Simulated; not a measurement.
## Simulated STM of Ir(110)-(2x1)-K surface alloy

Wanted: filled- and empty-state images of Ir(110)-(2x1)-K surface alloy.

Program: an electronic-structure code. Level of theory: plane-wave DFT, PBEsol, built-in PAW, in the first sound run; inputs show where later runs differ. Results are calculated unless marked as measured.

This is a report of a sequence of runs, with most program output left out.

## 1. The structure

The cell holds 10 atoms: 9 Ir and 1 K. Its edges and angles: a = 3.840 Å, b = 5.431 Å, c = 23.723 Å, α = 90.0°, β = 90.0°, γ = 90.0°. Vacuum lies along c.

## 2. Relaxation

The structure is relaxed first, because levels and dipoles at a surface follow the positions of the outer atoms.

File input.yaml:

```yaml
crystal:
  lattice:
    - [3.84, 0.0, 0.0]
    - [0.0, 5.4305800795, 0.0]
    - [0.0, 0.0, 23.7225800795]
  atoms:
    - { symbol: Ir, position: [0.0, 0.0, 0.3583084121] }
    - { symbol: Ir, position: [0.0, 0.5, 0.3583084121] }
    - { symbol: Ir, position: [0.5, 0.25, 0.4155384864] }
    - { symbol: Ir, position: [0.5, 0.75, 0.4155384864] }
    - { symbol: Ir, position: [0.0, 0.0, 0.4727685607] }
    - { symbol: Ir, position: [0.0, 0.5, 0.4727685607] }
    - { symbol: Ir, position: [0.5, 0.25, 0.529998635] }
    - { symbol: Ir, position: [0.5, 0.75, 0.529998635] }
    - { symbol: Ir, position: [0.0, 0.0, 0.5872287092] }
    - { symbol: K, position: [0.0, 0.5, 0.6416915879] }
kpoints:
  mp_grid: { grid: [7, 5, 1] }
hamiltonian:
  xc: pbesol
scf:
  occupations: { method: fermi_dirac, width: 0.1 }
  convergence: { dr2_threshold: 1.0e-08 }
efield:
  axis: 3
  dipole_correction: true
  ramp_position: 0.97
  ramp_width: 0.06
relax:
  f_tol: 0.015
  max_steps: 90
  constraints: [{ sites: [0, 1, 2, 3] }]
output:
  write_potential: true
  write_density: true
  volumetric_format: npy
```

Launch:

```
> dft run input.yaml --threads 4 --pin off --max-ram 6144MiB --backend cpu --events-out ev --progress --plain --runs-dir out
```

Run time: 97 s. Hardware: 4 threads of Intel Xeon Platinum 8175M at 2.50GHz (Skylake/Cascade Lake), shared host; peak memory 1.5 GiB; 6 min of CPU time.

Step by step:

```
step  energy less that of the first step (eV)  largest force component (eV/Å)
   1                                   0.0000                          2.3690
   2                                  -0.2323                          0.8477
   3                                  -0.2785                          0.2808
   4                                  -0.2864                          0.0404
   5                                  -0.2869                          0.0138
```

The run keeps the 4 symmetry operations that it works with, so distortions that break them were not tested.

The atoms that moved most (Å):

```
atom     dx      dy      dz  length
 Ir9  0.000   0.000  -0.243   0.243
 K10  0.000   0.000  -0.103   0.103
 Ir5  0.000   0.000  -0.096   0.096
 Ir6  0.000   0.000  -0.067   0.067
 Ir8  0.000  -0.005  -0.039   0.039
 Ir7  0.000   0.005  -0.039   0.039
```

This step gave:

* energy at zero smearing: -107699.1340 eV
* work function, upper face: 1.914 eV
* work function, lower face: 5.039 eV
* dipole along the normal: 0.3601 e·Å
* step between the vacuum levels: -3.125 eV

The relaxation took 5 steps and lowered the energy by 0.29 eV; the largest force on the free atoms ends at 0.014 eV/Å.

The work function of the upper face is 1.91 eV.

## 3. Band densities for the images

This step: plane-wave DFT, PBEsol, built-in PAW; Tersoff-Hamann images.

In the Tersoff-Hamann model the current follows the density of the states between the Fermi level and the bias, at the tip's place. That density is a faint tail, so the mesh is dense, empty bands are added and converged tightly, and narrow windows give the spectrum.

File input.yaml:

```yaml
crystal:
  lattice:
    - [3.84, 0.0, 0.0]
    - [0.0, 5.4305800795, 0.0]
    - [0.0, 0.0, 23.7225800795]
  atoms:
    - { symbol: Ir, position: [0.0, 0.0, 0.3583084121] }
    - { symbol: Ir, position: [0.0, 0.5, 0.3583084121] }
    - { symbol: Ir, position: [0.5, 0.25, 0.4155384864] }
    - { symbol: Ir, position: [0.5, 0.75, 0.4155384864] }
    - { symbol: Ir, position: [0.0, 0.0, 0.468738473] }
    - { symbol: Ir, position: [0.0, 0.5, 0.4699333479] }
    - { symbol: Ir, position: [0.5, 0.2508569249, 0.5283624871] }
    - { symbol: Ir, position: [0.5, 0.7491430751, 0.5283624871] }
    - { symbol: Ir, position: [0.0, 0.0, 0.5769796152] }
    - { symbol: K, position: [0.0, 0.5, 0.6373496837] }
kpoints:
  mp_grid: { grid: [16, 12, 1] }
hamiltonian:
  xc: pbesol
scf:
  occupations: { method: fermi_dirac, width: 0.05 }
  convergence: { dr2_threshold: 1.0e-09 }
  n_extra_bands: 22
efield:
  axis: 3
  dipole_correction: true
  ramp_position: 0.97
  ramp_width: 0.06
output:
  band_densities:
    - { e_range: [-0.1, 0] }
    - { e_range: [-0.5, 0] }
    - { e_range: [-1.0, 0] }
    - { e_range: [0, 0.1] }
    - { e_range: [0, 0.5] }
    - { e_range: [0, 1.0] }
    - { e_range: [-2.0, -1.8] }
    - { e_range: [-1.8, -1.6] }
    - { e_range: [-1.6, -1.4] }
    - { e_range: [-1.4, -1.2] }
    - { e_range: [-1.2, -1.0] }
    - { e_range: [-1.0, -0.8] }
    - { e_range: [-0.8, -0.6] }
    - { e_range: [-0.6, -0.4] }
    - { e_range: [-0.4, -0.2] }
    - { e_range: [-0.2, 0.0] }
    - { e_range: [0.0, 0.2] }
    - { e_range: [0.2, 0.4] }
    - { e_range: [0.4, 0.6] }
    - { e_range: [0.6, 0.8] }
    - { e_range: [0.8, 1.0] }
    - { e_range: [1.0, 1.2] }
    - { e_range: [1.2, 1.4] }
    - { e_range: [1.4, 1.6] }
    - { e_range: [1.6, 1.8] }
    - { e_range: [1.8, 2.0] }
  band_residual_tolerance: 0.0001
  dos: { projected: true, e_range: [-5, 4] }
  write_potential: true
  write_density: true
  volumetric_format: npy
```

The job ended after 2.6 min (4 threads; peak memory 3.5 GiB).

This step gave:

```yaml
energy_at_zero_smearing: -107699.1316 eV
work_function_upper_face: 1.857 eV
work_function_lower_face: 5.012 eV
dipole_along_the_normal: 0.3636 e·Å
decay_constant_at_minus_0p1_v: 0.6439 Å⁻¹
decay_constant_at_minus_0p5_v: 0.7190 Å⁻¹
decay_constant_at_minus_1_v: 0.7455 Å⁻¹
decay_constant_at_plus_0p1_v: 0.5924 Å⁻¹
decay_constant_at_plus_0p5_v: 0.6060 Å⁻¹
step_between_the_vacuum_levels: -3.155 eV
```

Tip height over the top atom over a1 and a2. Constant current at the density 2.366e-05 e/Å^3, sample bias +0.1 V.

Ten even steps from '0' (4.487 Å) to '9' (4.507 Å):
```
999999888777777777788899999
999988888888888888888888999
888888778889999998887788888
777777777899999999877777777
555555567789999998776555555
555555555577788777555555555
665554444445555554444445556
776554333222222222233345567
777654432110000001123445677
877655431100000000113455677
777654432110000001123445677
776554333222222222233345567
665554444445555554444445556
555555555577788777555555555
555555567789999998776555555
777777777899999999877777777
888888778889999998887788888
999988888888888888888888999
999999888777777777788899999
999999888777766777788899999
```
Columns: a1 from 0 to 0.963; rows upwards: a2 from 0 to 0.95.

Tip height over the top atom over a1 and a2. Constant current at the density 2.832e-05 e/Å^3, sample bias -0.1 V.

Ten even steps from '0' (2.89 Å) to '9' (3.09 Å):
```
999999998888888888889999999
999998888887777778888889999
888888877777777777777888888
777777766666666666666777777
666666555555555555555566666
555544444433333333444444555
443333332222222222223333334
222222211111111111111222222
222111110000000000001111122
111111100000000000000111111
222111110000000000001111122
222222211111111111111222222
443333332222222222223333334
555544444433333333444444555
666666555555555555555566666
777777766666666666666777777
888888877777777777777888888
999998888887777778888889999
999999998888888888889999999
999999998888888888889999999
```
Columns: a1 from 0 to 0.963; rows upwards: a2 from 0 to 0.95.

Tip height over the top atom over a1 and a2. Constant current at the density 4.205e-06 e/Å^3, sample bias -0.1 V.

Ten even steps from '0' (4.463 Å) to '9' (4.527 Å):
```
999999999999999999999999999
999999998888899888889999999
888888888888888888888888888
777777777777777777777777777
555555555666666666655555555
444444444444555544444444444
333333222233333333222233333
332222211111111111111222223
222221111000000000011112222
222211110000000000001111222
222221111000000000011112222
332222211111111111111222223
333333222233333333222233333
444444444444555544444444444
555555555666666666655555555
777777777777777777777777777
888888888888888888888888888
999999998888899888889999999
999999999999999999999999999
999999999999999999999999999
```
Columns: a1 from 0 to 0.963; rows upwards: a2 from 0 to 0.95.

Tip height over the top atom over a1 and a2. Constant current at the density 1.226e-04 e/Å^3, sample bias -0.5 V.

Values in Å, 12 rows by 16 columns, each cell a mean:
```
3.11 3.11 3.10 3.09 3.08 3.07 3.06 3.05 3.05 3.05 3.06 3.07 3.08 3.09 3.10 3.11
3.08 3.08 3.07 3.06 3.05 3.04 3.03 3.03 3.03 3.03 3.04 3.05 3.06 3.07 3.08 3.08
3.04 3.04 3.03 3.02 3.01 3.00 2.99 2.99 2.99 2.99 3.00 3.01 3.02 3.03 3.04 3.04
2.99 2.98 2.98 2.96 2.95 2.94 2.93 2.93 2.93 2.93 2.94 2.95 2.96 2.97 2.98 2.98
2.94 2.93 2.93 2.91 2.90 2.89 2.88 2.87 2.87 2.88 2.88 2.89 2.91 2.92 2.93 2.94
2.91 2.91 2.90 2.89 2.87 2.86 2.85 2.84 2.84 2.85 2.85 2.87 2.88 2.89 2.90 2.91
2.92 2.92 2.91 2.90 2.89 2.88 2.86 2.86 2.86 2.86 2.87 2.88 2.89 2.91 2.91 2.92
2.97 2.96 2.96 2.94 2.93 2.92 2.91 2.91 2.90 2.91 2.92 2.93 2.94 2.95 2.96 2.96
3.02 3.02 3.01 3.00 2.99 2.98 2.97 2.96 2.96 2.96 2.97 2.98 2.99 3.00 3.01 3.02
3.07 3.07 3.06 3.05 3.04 3.03 3.02 3.01 3.01 3.02 3.02 3.03 3.04 3.06 3.06 3.07
3.10 3.10 3.09 3.08 3.07 3.06 3.05 3.04 3.04 3.05 3.05 3.06 3.08 3.09 3.10 3.10
3.12 3.11 3.11 3.10 3.08 3.07 3.06 3.06 3.06 3.06 3.07 3.08 3.09 3.10 3.11 3.11
```
Columns: a1 from 0 to 0.963; rows upwards: a2 from 0 to 0.95.

Density over a1 and a2. Constant height 4.5 Å over the top atom, sample bias +0.5 V.

Ten even steps from '0' (8.09 × 1e-5 e/Å³) to '9' (8.92 × 1e-5 e/Å³):
```
999998877766666666777889999
999888777666666666677788899
888877766666555566666777888
777666655555555555555666677
665555544444444444444555556
554444433333333333333444445
444333322222222222222333344
333332221111111111112223333
333322111000000000011122333
333322111000000000011122333
333322111000000000011122333
333332221111111111112223333
444333322222222222222333344
554444433333333333333444445
665555544444444444444555556
777666655555555555555666677
888877766666555566666777888
999888777666666666677788899
999998877766666666777889999
999998887766666666778889999
```
Columns: a1 from 0 to 0.963; rows upwards: a2 from 0 to 0.95.

Table of local density of states 4 A over the top atom by energy, zero at the Fermi level; values in e/(Å³ eV):

```
energy (eV)  mean over the cell  over K (atom 10)  over Ir (atom 9)
      -1.90              3.8e-6            3.9e-6            3.8e-6
      -1.70              3.9e-6            4.2e-6            3.8e-6
      -1.50              6.2e-6            6.3e-6            6.5e-6
      -1.30              1.5e-5            1.2e-5            1.8e-5
      -1.10              3.2e-5            3.2e-5            3.3e-5
      -0.90              3.2e-5            3.1e-5            3.6e-5
      -0.70              4.8e-5            4.7e-5            5.2e-5
      -0.50              5.7e-5            5.5e-5            6.1e-5
      -0.30              6.3e-5            5.8e-5            7.3e-5
      -0.10              5.2e-5            5.1e-5            5.4e-5
      -0.05              8.1e-5            7.8e-5            8.5e-5
       0.05              4.3e-4            4.3e-4            4.4e-4
       0.10              4.6e-4            4.6e-4            4.7e-4
       0.30              2.4e-4            2.3e-4            2.6e-4
       0.50              3.7e-4            3.0e-4            4.8e-4
       0.70              1.0e-4            9.5e-5            1.2e-4
       0.90              2.5e-4            2.8e-4            2.2e-4
       1.10             0.00328           0.00368           0.00295
       1.30             0.00657           0.00736           0.00590
       1.50             0.00549           0.00619           0.00490
       1.70             0.00661           0.00783           0.00552
       1.90             0.00424           0.00512           0.00348
```

States from 0 to 0.1 eV. Table of planar mean of the window's density by height over the top atom:

```
height over the top atom (Å)  planar mean of the window's density (e/Å³)
                        1.50                                      5.4e-4
                        1.75                                      4.5e-4
                        2.00                                      3.6e-4
                        2.25                                      2.9e-4
                        2.50                                      2.3e-4
                        2.75                                      1.8e-4
                        3.00                                      1.4e-4
                        3.25                                      1.0e-4
                        3.50                                      7.8e-5
                        3.75                                      5.8e-5
                        4.00                                      4.3e-5
                        4.25                                      3.2e-5
                        4.50                                      2.4e-5
                        4.75                                      1.7e-5
                        5.00                                      1.3e-5
                        5.25                                      9.2e-6
                        5.50                                      6.6e-6
                        5.75                                      4.7e-6
                        6.00                                      3.4e-6
                        6.25                                      2.4e-6
                        6.50                                      1.7e-6
                        6.75                                      1.2e-6
                        7.00                                      8.4e-7
```

Projected DOS per atom over height of the atomic layer and energy from the Fermi level. Layers: Ir2 Ir2 Ir2 Ir2 Ir K from below.

Ten even steps from '0' (0.02 states/eV) to '9' (2.61 states/eV), each cell a mean:
```
000100
000000
010011
110011
010111
111112
122221
444310
645450
745661
743660
532470
744590
533350
834450
522350
544560
665670
655650
544560
343330
453530
```
Columns: height of the atomic layer (Å) from 8.5 to 15.1 (not evenly spaced); rows upwards: energy from the Fermi level (eV) from -4.97 to 3.92.

Band density in the cb plane at fractional x = 0.000, with atoms of Ir and K within 0.2 Å of it.

Ten steps, logarithmic in the rise over the least value, from '0' (0.000 Å⁻³) to '9' (0.065 Å⁻³), each cell a mean:
```
12456776414788863268876432100000000000000000
12344665313677763257875421100000000000000000
12232343201344431135654321100000000000000000
12333332101233210012332211000000000000000000
13455664211356532111111110000000000000000000
23577787623677775310000121000000000000000000
24689899835998996310001221000000000000000000
24688889734887886310000122000000000000000000
23466776412567654210110111000000000000000000
12344443101244321111222111000000000000000000
12232232101233310023443211100000000000000000
12333554202565642146765321100000000000000000
12345775313788863258886422100000000000000000
12456777513788763267875432100000000000000000
```
Columns run along c (16.0 Å, from fractional 0.27 to 0.94 of the cell), rows up along b (5.4 Å). Atoms in or near the plane, at fractional coordinates: Ir at (0.36, 0.00), Ir at (0.36, 0.50), Ir at (0.47, 0.00), Ir at (0.47, 0.50), Ir at (0.58, 0.00), K at (0.64, 0.50).

Band density in the cb plane at fractional x = 0.000, with atoms of Ir and K within 0.2 Å of it.

Ten steps, logarithmic in the rise over the least value, from '0' (0.00 Å⁻³) to '9' (0.33 Å⁻³), each cell a mean:
```
12357888524788863479987542110000000000000000
12357777523676752368986532110000000000000000
12234444211344431146765422100000000000000000
12233343211233321123443221100000000000000000
12345666422456543111221111000000000000000000
13468888633677764311100132100000000000000000
13578999734888885310001222000000000000000000
13578999734787875311000232100000000000000000
12457777523577754211111122100000000000000000
12344454311344432112332211000000000000000000
11233333211223321124554321100000000000000000
12345665312555542257876432110000000000000000
12357888523787863379997532110000000000000000
12356887523688752479987542110000000000000000
```
Columns run along c (16.0 Å, from fractional 0.27 to 0.94 of the cell), rows up along b (5.4 Å). Atoms in or near the plane, at fractional coordinates: Ir at (0.36, 0.00), Ir at (0.36, 0.50), Ir at (0.47, 0.00), Ir at (0.47, 0.50), Ir at (0.58, 0.00), K at (0.64, 0.50).

(Part 1 of 2 ends here.)

[Logs are printed without paths, hosts, clocks, repeated set-up lines and the standing remarks that a program may print on its own settings, such as how far it seeks lower states.]

[Hosts, paths, dates, database ids (printed as entryN), source tags and the programs' standing remarks are cut or masked in the printed files.]
